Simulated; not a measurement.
# I(V) of Au(100) / 1 layer LiH / Au(100)

How does Au(100) / 1 layer LiH / Au(100) conduct as the bias rises, and where does the voltage fall?

Program: an electronic-structure code. Level of theory: plane-wave DFT, PBE+D3(BJ), PAW files; relaxation of a short slab with its lowest layers held; PAW set soft_1, in the first sound run; inputs show where later runs differ. Results are calculated unless marked as measured.

**1. The starting structure**

The cell holds 10 atoms: 8 Au, 1 H and 1 Li. Its edges and angles: a = 2.884 Å, b = 2.884 Å, c = 33.035 Å, α = 90.0°, β = 90.0°, γ = 90.0°. It derives from LiH and Au. Vacuum lies along c.

**2. Relaxation of a short slab**

The distances at the junction aren't known in advance. A short slab of four layers a side finds them cheaply; its lowest layers are held. D3(BJ) dispersion is added in case the barrier binds weakly; it also acts between the metal's atoms, where it tends to overbind.

Input file input.yaml:

```yaml
crystal:
  lattice:
    - [2.8837582304, 0.0, 0.0]
    - [0.0, 2.8837582304, 0.0]
    - [0.0, 0.0, 33.03475]
  atoms:
    - { symbol: Au, position: [0.5, 0.5, 0.1816269232] }
    - { symbol: Au, position: [0.0, 0.0, 0.2433535898] }
    - { symbol: Au, position: [0.5, 0.5, 0.3050802564] }
    - { symbol: Au, position: [0.0, 0.0, 0.366806923] }
    - { symbol: H, position: [0.0, 0.0, 0.4545932692] }
    - { symbol: Li, position: [0.5, 0.5, 0.4545932692] }
    - { symbol: Au, position: [0.0, 0.0, 0.5423796154] }
    - { symbol: Au, position: [0.5, 0.5, 0.604106282] }
    - { symbol: Au, position: [0.0, 0.0, 0.6658329486] }
    - { symbol: Au, position: [0.5, 0.5, 0.7275596153] }
kpoints:
  mp_grid: { grid: [9, 9, 1] }
hamiltonian:
  xc: pbe
  dispersion: d3bj
  pseudopotentials: { kind: paw, paw: { folder: soft_1 } }
scf:
  occupations: { method: fermi_dirac, width: 0.1 }
relax:
  f_tol: 0.03
  max_steps: 80
  constraints: [{ sites: [0, 1] }]
output:
  write_potential: true
  write_density: true
  volumetric_format: npy
```

The run is started by

```
$ dft run input.yaml --threads 4 --pin off --max-ram 15360MiB --backend cpu --events-out ev --progress --plain --runs-dir out
```

Numbers of over 12 decimals in the logs are rounded to 6 here.

What it wrote:

```text
Warning: crystal.symmetry: narrowed to the stabiliser of the relax constraints — unitary ops 16 → 8; lowered at sites 0, 1, 8, 9 (the operations that carried what is held of a site onto what its image site leaves free; the constrained walk keeps no symmetry that its constraints do not admit)
Engine: dft, aarch64-unknown-linux-gnu
Pseudopotentials: kind: paw
Pseudopotential: Au, paw, valence charge 19, recommended cutoff 420 eV (normal), soft_1/Au.paw
Pseudopotential: H, paw, valence charge 1, recommended cutoff 420 eV (normal), soft_1/H.paw
Pseudopotential: Li, paw, valence charge 3, recommended cutoff 420 eV (normal), soft_1/Li.paw
Functional definition: PBE
  parameter kappa = 0.804
  parameter beta = 0.066725
  exchange = pbe_x(kappa = kappa, mu = beta*pi^2/3)
  correlation = pbe_c(beta = beta)
Crystal: 10 atoms, lattice volume = 274.719 Å³
Basis set: ecut = 420 eV, 5339 PW (Γ), exchange–correlation on 40×40×450 points (8 copies of the dense FFT grid, shifted against one another)
Bands: 94, of which v1, the nominal top of the filled ones, is band 78 counted from 1 (77 counted from 0)
Symmetry: 8 space group operations
k-points: 15 of 81
Non-local potential: Au, projectors of the file, l = 0: 3, l = 1: 2, l = 2: 2, l = 3: 1
Non-local potential: H, projectors of the file, l = 0: 2, l = 1: 1
Non-local potential: Li, projectors of the file, l = 0: 3, l = 1: 2, l = 2: 1
PAW form: soft (Blöchl's): semilocal exchange-correlation on the pseudo side does not see the compensation charge
PAW one-centre angular grid: Au, 590 points (default); XC on 64 Gauss nodes
PAW one-centre angular grid: H, 110 points (default); XC on 64 Gauss nodes
PAW one-centre angular grid: Li, 110 points (default); XC on 96 Gauss nodes
Initial density: superposition of atomic densities (neutral atoms: chi_scale 0, normalization atom)
Initial wavefunctions: pseudopotential atomic-orbital guess
Functional: x = pbe(κ = 0.804, μ = 0.219515), c = pbe(β = 0.066725)
SCF iter   1: F=—  HF=-105437.345788 eV  |F-HF|=—  |Δ(HF+E_count)|=         —  Δρ=5.48e-2  dr2=2.04e1  ethr=3.10e-3  ⟨swp⟩=6.7  Hψ=5663  notcnv=0  defer=24
preconditioner: auto → LDOS  [metal: Δε(μ)=0.098 eV  Ē_g=8.146 eV  σ=0.100 eV  W_gap=0.24  n_scr=78 (ndim 8)  ℏωp=21.3 eV  f_vac=0.363  D(μ)=3.42/eV (n_scr^D=14)  β→1.0]
SCF iter   2: F=—  HF=-105435.723375 eV  |F-HF|=—  |Δ(HF+E_count)|=    1.62e0  Δρ=4.85e-2  dr2=6.35e0  ethr=3.10e-3  ⟨swp⟩=3.3  Hψ=3135  notcnv=0  defer=75
SCF iter   3: F=—  HF=-105433.945641 eV  |F-HF|=—  |Δ(HF+E_count)|=    1.78e0  Δρ=1.29e-2  dr2=7.20e-1  ethr=3.10e-3  ⟨swp⟩=2.5  Hψ=2719  notcnv=0  defer=91
SCF iter   4: F=—  HF=-105433.767445 eV  |F-HF|=—  |Δ(HF+E_count)|=   1.78e-1  Δρ=2.66e-3  dr2=2.93e-2  ethr=4.62e-4  ⟨swp⟩=2.4  Hψ=2247  notcnv=0  defer=88
SCF iter   5: F=—  HF=-105433.760979 eV  |F-HF|=—  |Δ(HF+E_count)|=   6.47e-3  Δρ=7.06e-4  dr2=1.72e-3  ethr=1.88e-5  ⟨swp⟩=2.7  Hψ=2734  notcnv=0  defer=88
SCF iter   6: F=—  HF=-105433.760597 eV  |F-HF|=—  |Δ(HF+E_count)|=   3.82e-4  Δρ=2.84e-4  dr2=2.47e-4  ethr=1.10e-6  ⟨swp⟩=2.5  Hψ=2508  notcnv=0  defer=88
SCF iter   7: F=-105433.760657 eV  HF=-105433.760650 eV  |F-HF|=7.13e-6  |Δ(HF+E_count)|=   5.32e-5  Δρ=8.29e-5  dr2=1.43e-5  ethr=1.44e-8  ⟨swp⟩=10.9  Hψ=12462  notcnv=0
SCF 1 converged in 7 iterations: F = -105433.760657 eV  dr2 = 1.43e-5
  greatest PAW one-centre occupation: 1.000 electrons in one spin orbital (limit 2), on the Au atom at site 6 (counted from 0), in its partial waves of l = 0
relax step   1: F+E_penalty+E_count = -105433.76065702 eV  Δ(F+E_penalty+E_count) = +0.000e0 eV  max|allowed force component| = 6.611e-1 eV/Å  Δτ_max = 0.0000 Å  (7 SCF iters, dr2 threshold 2.25e-5 eV, accepted)
Initial density: handed on by an earlier stage of this run
Initial wavefunctions: those handed on with the density
iter 1 solved again at ethr=1.26e-4 eV; its pass at ethr=3.10e-3 eV (dr2=1.97e-1 eV) is discarded
SCF iter   1: F=—  HF=-105433.999980 eV  |F-HF|=—  |Δ(HF+E_count)|=         —  Δρ=6.04e-3  dr2=1.87e-1  ethr=1.26e-4  ⟨swp⟩=1.6  Hψ=5293  notcnv=0  defer=88
preconditioner: auto → LDOS  [metal: Δε(μ)=0.149 eV  Ē_g=8.882 eV  σ=0.100 eV  W_gap=0.36  n_scr=78 (ndim 8)  ℏωp=21.3 eV  f_vac=0.361  D(μ)=1.95/eV (n_scr^D=10)  β→1.0]
SCF iter   2: F=—  HF=-105434.003259 eV  |F-HF|=—  |Δ(HF+E_count)|=   3.28e-3  Δρ=4.34e-3  dr2=1.80e-1  ethr=1.20e-4  ⟨swp⟩=2.1  Hψ=2328  notcnv=0  defer=88
SCF iter   3: F=—  HF=-105433.970443 eV  |F-HF|=—  |Δ(HF+E_count)|=   3.28e-2  Δρ=9.66e-4  dr2=4.59e-3  ethr=1.15e-4  ⟨swp⟩=2.0  Hψ=2298  notcnv=0  defer=91
SCF iter   4: F=—  HF=-105433.969111 eV  |F-HF|=—  |Δ(HF+E_count)|=   1.33e-3  Δρ=3.17e-4  dr2=4.31e-4  ethr=2.94e-6  ⟨swp⟩=2.9  Hψ=2523  notcnv=0  defer=95
SCF iter   5: F=-105433.969018 eV  HF=-105433.969028 eV  |F-HF|=1.04e-5  |Δ(HF+E_count)|=   8.24e-5  Δρ=7.39e-5  dr2=1.89e-5  ethr=1.75e-8  ⟨swp⟩=11.1  Hψ=12659  notcnv=0
SCF 2 converged in 5 iterations: F = -105433.969018 eV  dr2 = 1.89e-5
relax step   2: F+E_penalty+E_count = -105433.96901814 eV  Δ(F+E_penalty+E_count) = -2.084e-1 eV  max|allowed force component| = 3.253e-1 eV/Å  Δτ_max = 0.1948 Å  (5 SCF iters, dr2 threshold 2.73e-5 eV, accepted)
SCF iter   1: F=—  HF=-105434.173579 eV  |F-HF|=—  |Δ(HF+E_count)|=         —  Δρ=6.71e-3  dr2=2.51e-1  ethr=1.45e-3  ⟨swp⟩=5.2  Hψ=3962  notcnv=0  defer=84
preconditioner: auto → LDOS  [metal: Δε(μ)=0.066 eV  Ē_g=8.815 eV  σ=0.100 eV  W_gap=0.16  n_scr=78 (ndim 8)  ℏωp=21.3 eV  f_vac=0.363  D(μ)=1.70/eV (n_scr^D=10)  β→1.0]
SCF iter   2: F=—  HF=-105434.171994 eV  |F-HF|=—  |Δ(HF+E_count)|=   1.58e-3  Δρ=4.65e-3  dr2=2.65e-1  ethr=1.61e-4  ⟨swp⟩=2.3  Hψ=2760  notcnv=0  defer=93
SCF iter   3: F=—  HF=-105434.136913 eV  |F-HF|=—  |Δ(HF+E_count)|=   3.51e-2  Δρ=9.50e-4  dr2=4.13e-3  ethr=1.61e-4  ⟨swp⟩=2.0  Hψ=2090  notcnv=0  defer=93
SCF iter   4: F=—  HF=-105434.135888 eV  |F-HF|=—  |Δ(HF+E_count)|=   1.03e-3  Δρ=4.71e-4  dr2=1.15e-3  ethr=2.65e-6  ⟨swp⟩=3.0  Hψ=2761  notcnv=0  defer=93
SCF iter   5: F=—  HF=-105434.135654 eV  |F-HF|=—  |Δ(HF+E_count)|=   2.34e-4  Δρ=1.35e-4  dr2=9.29e-5  ethr=7.34e-7  ⟨swp⟩=2.0  Hψ=1869  notcnv=0  defer=93
SCF iter   6: F=-105434.135640 eV  HF=-105434.135642 eV  |F-HF|=1.91e-6  |Δ(HF+E_count)|=   1.24e-5  Δρ=2.78e-5  dr2=3.43e-6  ethr=4.24e-9  ⟨swp⟩=10.6  Hψ=12212  notcnv=0
SCF 3 converged in 6 iterations: F = -105434.135640 eV  dr2 = 3.43e-6
relax step   3: F+E_penalty+E_count = -105434.13563980 eV  Δ(F+E_penalty+E_count) = -1.666e-1 eV  max|allowed force component| = 3.132e-1 eV/Å  Δτ_max = 0.1948 Å  (6 SCF iters, dr2 threshold 6.61e-6 eV, accepted)
[... from here on, the SCF cycles and remarks between the steps are left out ...]
relax step   4: F+E_penalty+E_count = -105434.30640837 eV  Δ(F+E_penalty+E_count) = -1.708e-1 eV  max|allowed force component| = 3.411e-1 eV/Å  Δτ_max = 0.1948 Å  (6 SCF iters, dr2 threshold 2.38e-5 eV, accepted)
relax step   5: F+E_penalty+E_count = -105434.49145378 eV  Δ(F+E_penalty+E_count) = -1.850e-1 eV  max|allowed force component| = 3.084e-1 eV/Å  Δτ_max = 0.1950 Å  (6 SCF iters, dr2 threshold 1.00e-4 eV, accepted)
relax step   6: F+E_penalty+E_count = -105434.65207494 eV  Δ(F+E_penalty+E_count) = -1.606e-1 eV  max|allowed force component| = 2.789e-1 eV/Å  Δτ_max = 0.2000 Å  (6 SCF iters, dr2 threshold 7.78e-5 eV, accepted)
relax step   7: F+E_penalty+E_count = -105434.77497533 eV  Δ(F+E_penalty+E_count) = -1.229e-1 eV  max|allowed force component| = 2.422e-1 eV/Å  Δτ_max = 0.1946 Å  (6 SCF iters, dr2 threshold 6.36e-5 eV, accepted)
relax step   8: F+E_penalty+E_count = -105434.88497974 eV  Δ(F+E_penalty+E_count) = -1.100e-1 eV  max|allowed force component| = 1.784e-1 eV/Å  Δτ_max = 0.1986 Å  (6 SCF iters, dr2 threshold 4.42e-5 eV, accepted)
relax step   9: F+E_penalty+E_count = -105434.99421866 eV  Δ(F+E_penalty+E_count) = -1.092e-1 eV  max|allowed force component| = 1.305e-1 eV/Å  Δτ_max = 0.1949 Å  (6 SCF iters, dr2 threshold 1.73e-5 eV, accepted)
relax step  10: F+E_penalty+E_count = -105435.08829771 eV  Δ(F+E_penalty+E_count) = -9.408e-2 eV  max|allowed force component| = 1.243e-1 eV/Å  Δτ_max = 0.1908 Å  (6 SCF iters, dr2 threshold 9.13e-6 eV, accepted)
relax step  11: F+E_penalty+E_count = -105435.16538774 eV  Δ(F+E_penalty+E_count) = -7.709e-2 eV  max|allowed force component| = 1.659e-1 eV/Å  Δτ_max = 0.1970 Å  (6 SCF iters, dr2 threshold 8.28e-6 eV, accepted)
relax step  12: F+E_penalty+E_count = -105435.20941231 eV  Δ(F+E_penalty+E_count) = -4.402e-2 eV  max|allowed force component| = 1.666e-1 eV/Å  Δτ_max = 0.1949 Å  (6 SCF iters, dr2 threshold 2.50e-5 eV, accepted)
relax step  13: F+E_penalty+E_count = -105435.22760832 eV  Δ(F+E_penalty+E_count) = -1.820e-2 eV  max|allowed force component| = 1.326e-2 eV/Å  Δτ_max = 0.1492 Å  (6 SCF iters, dr2 threshold 2.78e-5 eV, accepted)
relax step  14: F+E_penalty+E_count = -105435.22761119 eV  Δ(F+E_penalty+E_count) = -2.871e-6 eV  max|allowed force component| = 1.357e-2 eV/Å  Δτ_max = 0.0000 Å  (4 SCF iters, accepted)
SCF iter   1: F=—  HF=-105435.235176 eV  |F-HF|=—  |Δ(HF+E_count)|=         —  Δρ=2.46e-3  dr2=2.32e-2  ethr=1.47e-4  ⟨swp⟩=4.4  Hψ=3308  notcnv=0  defer=91
preconditioner: auto → LDOS  [metal: Δε(μ)=0.130 eV  Ē_g=9.338 eV  σ=0.100 eV  W_gap=0.31  n_scr=78 (ndim 8)  ℏωp=21.3 eV  f_vac=0.416  D(μ)=1.95/eV (n_scr^D=10)  β→1.0]
SCF iter   2: F=—  HF=-105435.233778 eV  |F-HF|=—  |Δ(HF+E_count)|=   1.40e-3  Δρ=1.75e-3  dr2=2.00e-2  ethr=1.49e-5  ⟨swp⟩=2.7  Hψ=2913  notcnv=0  defer=91
SCF iter   3: F=—  HF=-105435.229050 eV  |F-HF|=—  |Δ(HF+E_count)|=   4.73e-3  Δρ=3.51e-4  dr2=6.26e-4  ethr=1.28e-5  ⟨swp⟩=2.3  Hψ=2074  notcnv=0  defer=91
SCF iter   4: F=—  HF=-105435.228922 eV  |F-HF|=—  |Δ(HF+E_count)|=   1.29e-4  Δρ=1.07e-4  dr2=6.29e-5  ethr=4.01e-7  ⟨swp⟩=2.9  Hψ=2526  notcnv=0  defer=91
SCF iter   5: F=—  HF=-105435.228574 eV  |F-HF|=—  |Δ(HF+E_count)|=   3.48e-4  Δρ=2.87e-5  dr2=2.99e-6  ethr=4.03e-8  ⟨swp⟩=2.2  Hψ=2085  notcnv=0  defer=91
SCF iter   6: F=—  HF=-105435.228574 eV  |F-HF|=—  |Δ(HF+E_count)|=   5.47e-8  Δρ=9.33e-6  dr2=3.27e-7  ethr=1.92e-9  ⟨swp⟩=2.7  Hψ=2220  notcnv=0  defer=91
SCF iter   7: F=-105435.228574 eV  HF=-105435.228574 eV  |F-HF|=2.04e-8  |Δ(HF+E_count)|=   1.08e-8  Δρ=2.80e-6  dr2=2.06e-8  ethr=6.41e-11  ⟨swp⟩=10.7  Hψ=10151  notcnv=0
SCF 15 converged in 7 iterations: F = -105435.228574 eV  dr2 = 2.06e-8
relax step  15: F+E_penalty+E_count = -105435.22857407 eV  Δ(F+E_penalty+E_count) = -9.629e-4 eV  max|allowed force component| = 1.369e-2 eV/Å  Δτ_max = 0.0510 Å  (7 SCF iters, accepted)
NSCF: frozen V_eff on 15 k-points
the band table was solved once a step of the walk had ended and its energy, with any forces and stress, was formed, with the checks that follow a solve (7533 applications of the Hamiltonian). They found nothing against the state; the energy, forces and stress were not computed again (output.eigenvalues in the input reference)
WARN: The input density's exchange-correlation potential varies sharply where the density is thin. Do not read a vacuum level from v_tot or v_xc, or from such a field of the output density. On a cell that repeats whose density bears no net charge and no dipole along the vacuum's axis use v_es (v_loc + v_h of the components); under efield.dipole_correction with no amplitude use v_es + v_field, which holds any external [...]
SCF converged after 7 iterations
Free energy (F): -105435.228574 eV
Harris-Foulkes:  -105435.228574 eV  (|F-HF|=2.04e-8)
Internal energy: -105435.163038 eV  (E = F + TS)
E sigma→0 (E₀):  -105435.195806 eV
Entropy (-TS):   -0.065537 eV (-6.554 meV/atom)
Fermi energy:    8.022689 eV
--- Per-component energies (eV) ---
  E_band       = -3615.699640
  E_kinetic    = 4654.389413
  E_local      = -285081.170611  (includes V_loc(G=0)·N_el)
  E_nonlocal   = 764.211872
  E_hartree    = 140674.924479
  E_xc         = -1740.038649
  E_vxc        = -2114.365014  (∫ρ·V_xc dr)
  E_paw        = -77877.776628  (= ΣΔE_a)
  E_vpaw       = -3188.630832  (= ΣTr[D̂ρ^β])
  E_aug_tail   = 0.012613  (compensation charges beyond the density's cutoff)
  E_ewald      = 113175.146786
  E_disp       = -4.862314  (pairwise vdW)
  E_smearing   = -0.065537  (= −TS)
  E_closure    = -0.000000  (closes the sum)
  Σ components = -105435.228574   (vs F -105435.228574, Δ=0.00e0)
--- Forces (eV/Å), atoms counted from 1 ---
  atom   1  Au     0.00000000     0.00000000    -0.13980984
  atom   2  Au    -0.00000000     0.00000000     0.12954853
  atom   3  Au     0.00000000     0.00000000     0.01368598
  atom   4  Au     0.00000000     0.00000000    -0.00482743
  atom   5  H     -0.00000000     0.00000000     0.00079611
  atom   6  Li    -0.00000000     0.00000000    -0.00179368
  atom   7  Au     0.00000000     0.00000000    -0.00638412
  atom   8  Au    -0.00000000     0.00000000     0.00864302
  atom   9  Au     0.00000000     0.00000000     0.00204560
  atom  10  Au    -0.00000000     0.00000000    -0.00182187
  max |Σ_I F_I| component: 8.23e-5 eV/Å
--- Band table (eV; the first three rows and the last of 15) ---
  k-point 0: bands = [... 74 lower, 6.2122, 6.2122, 6.2222, 6.2222, 6.2267, 6.2432, 7.3654, 8.6669, ... 12 higher]
  k-point 1: bands = [... 74 lower, 6.0300, 6.0898, 6.1001, 6.2797, 6.2845, 6.6919, 7.8787, 9.3112, ... 12 higher]
  k-point 2: bands = [... 74 lower, 5.9797, 5.9872, 6.2543, 6.2577, 6.4161, 7.6099, 8.8885, 10.4966, ... 12 higher]
  k-point 14: bands = [... 74 lower, 8.9659, 9.1049, 9.6969, 10.6245, 10.6879, 10.8860, 11.7629, 12.2759, ... 12 higher]
--- Relaxed structure (15 steps of the walk, 15 accepted, 0 SCFs on fresh bases) ---
  F+E_penalty+E_count = -105435.22857407 eV   max|allowed force component| = 1.369e-2 eV/Å
  atoms:
    - { symbol: Au, position: [0.500000, 0.500000, 0.181627] }
    - { symbol: Au, position: [0.0, 0.0, 0.24335358981] }
    - { symbol: Au, position: [0.500000, 0.500000, 0.306296] }
    - { symbol: Au, position: [0, 0.0, 0.370031] }
    - { symbol: H, position: [0, 0.0, 0.426366] }
    - { symbol: Li, position: [0.500000, 0.500000, 0.426391] }
    - { symbol: Au, position: [0, 0.0, 0.482722] }
    - { symbol: Au, position: [0.500000, 0.500000, 0.546369] }
    - { symbol: Au, position: [0, 0.0, 0.609353] }
    - { symbol: Au, position: [0.500000, 0.500000, 0.672071] }
```

It took 2.4 min on 4 threads of Arm Neoverse V1, shared host; peak memory 0.99 GiB; 9.6 min of CPU time.

Step by step:

| step | energy less that of the first step (eV) | largest force component (eV/Å) |
| --- | --- | --- |
| 1 | 0.0000 | 0.6611 |
| 2 | -0.2084 | 0.3253 |
| 3 | -0.3750 | 0.3132 |
| 4 | -0.5458 | 0.3411 |
| 5 | -0.7308 | 0.3084 |
| 6 | -0.8914 | 0.2789 |
| 7 | -1.0143 | 0.2422 |
| 8 | -1.1243 | 0.1784 |
| 9 | -1.2336 | 0.1305 |
| 10 | -1.3276 | 0.1243 |
| 11 | -1.4047 | 0.1659 |
| 12 | -1.4488 | 0.1666 |
| 13 | -1.4670 | 0.0133 |
| 14 | -1.4670 | 0.0136 |
| 15 | -1.4679 | 0.0137 |

The atoms that moved most (Å):

| atom | dx | dy | dz | length |
| --- | --- | --- | --- | --- |
| Au7 | 0.000 | 0.000 | -1.971 | 1.971 |
| Au8 | 0.000 | 0.000 | -1.907 | 1.907 |
| Au9 | 0.000 | 0.000 | -1.866 | 1.866 |
| Au10 | 0.000 | 0.000 | -1.833 | 1.833 |
| H5 | 0.000 | 0.000 | -0.932 | 0.932 |
| Li6 | 0.000 | 0.000 | -0.932 | 0.932 |
| Au4 | 0.000 | 0.000 | 0.106 | 0.106 |
| Au3 | 0.000 | 0.000 | 0.040 | 0.040 |

The relaxed structure:

```cif
data_structure
_symmetry_space_group_name_H-M 'P 1'
_symmetry_Int_Tables_number 1
_cell_length_a 2.8838
_cell_length_b 2.8838
_cell_length_c 33.0348
_cell_angle_alpha 90.000
_cell_angle_beta 90.000
_cell_angle_gamma 90.000
_cell_volume 274.72
loop_
_atom_site_label
_atom_site_type_symbol
_atom_site_fract_x
_atom_site_fract_y
_atom_site_fract_z
_atom_site_occupancy
Au1 Au 0.50000 0.50000 0.18163 1
Au2 Au 0.00000 0.00000 0.24335 1
Au3 Au 0.50000 0.50000 0.30630 1
Au4 Au 0.00000 0.00000 0.37003 1
H5 H 0.00000 0.00000 0.42637 1
Li6 Li 0.50000 0.50000 0.42639 1
Au7 Au 0.00000 0.00000 0.48272 1
Au8 Au 0.50000 0.50000 0.54637 1
Au9 Au 0.00000 0.00000 0.60935 1
Au10 Au 0.50000 0.50000 0.67207 1
```

Numbers from this step:

```
free energy             : -105435.2286 eV
energy at zero smearing : -105435.1958 eV
Fermi energy            : 8.023 eV
```

One spacing between layers goes from 2.90 Å at the start to 1.86 Å. The largest force component on a free atom ends at 0.014 eV/Å, under the tolerance of 0.03, after 15 steps.

(Part 1 of 2 ends here.)

[Logs are printed without paths, hosts, clocks, repeated set-up lines and the standing remarks that a program may print on its own settings, such as how far it seeks lower states.]

[Hosts, paths, dates, database ids (printed as entryN), source tags and the programs' standing remarks are cut or masked in the printed files.]
